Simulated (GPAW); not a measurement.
# Calculated records

### Geometry or basis: what sets the conductance of CN in line between two Ir chains

The cell holds 18 atoms: 16 Ir, 1 C and 1 N. Cell: a = 9.000 Å, b = 9.000 Å, c = 39.173 Å, α = 90.0°, β = 90.0°, γ = 90.0°. Regions: left lead, 8 atoms (8 Ir); channel, 2 atoms (1 C and 1 N); right lead, 8 atoms (8 Ir). Vacuum lies along a and b. The structure is stacked along c, and the current runs across the ab planes.

```
method                                             : GPAW LCAO, PAW setups; Landauer transmission from Green's functions with principal layers (ASE), zero bias (and 2 further levels or steps)
program                                            : GPAW 26.7.0
settings of one run                                : DZP basis, PBE, grid spacing 0.18 Å, smearing width 0.1 eV, energies (-2, 2, 0.025) eV, broadening 0.0001 eV, 1×1×2 SCF mesh, 10 k-points along the leads, period 11.5 Å, temperature 300 K, bias (0.1, 0.2, 0.5, 1, 1.5, 2) V
cost                                               : 7 runs, 51 min in all on 1 thread of Arm Neoverse V1, shared host (the runs of this entry)
notes                                              : The leads kept an estimated spacing and the cell its length, so the junction may be under some tension or compression. The geometry comes from the orbital basis, which tends to overbind, and kept the symmetry of the start, so a structure of lower symmetry may lie lower. The run had no spin polarisation, so a magnetic state, which chains and small molecules with open shells often have, wasn’t tested. Spin-orbit coupling is left out, which matters for the heavy atoms here. The currents use the zero-bias T(E) throughout, which holds only while the bias is small against the distance to the nearest feature.
conductance                                        : 1.84 G₀
transmission at the Fermi level, mean of the spins : 1.84
```

In the dzp basis the junction conducts 1.84 G₀ at 300 K, with T = 1.84 a spin at the Fermi level; the sz basis reaches that conductance within 10 %. Relaxation moved atoms by up to 0.093 Å and took the conductance from 1.99 to 1.84 G₀, as a ratio a larger change than the step from dzp to the minimal basis.

[Logs are printed without paths, hosts, clocks, repeated set-up lines and the standing remarks that a program may print on its own settings, such as how far it seeks lower states.]

[Hosts, paths, dates, database ids (printed as entryN), source tags and the programs' standing remarks are cut or masked in the printed files.]
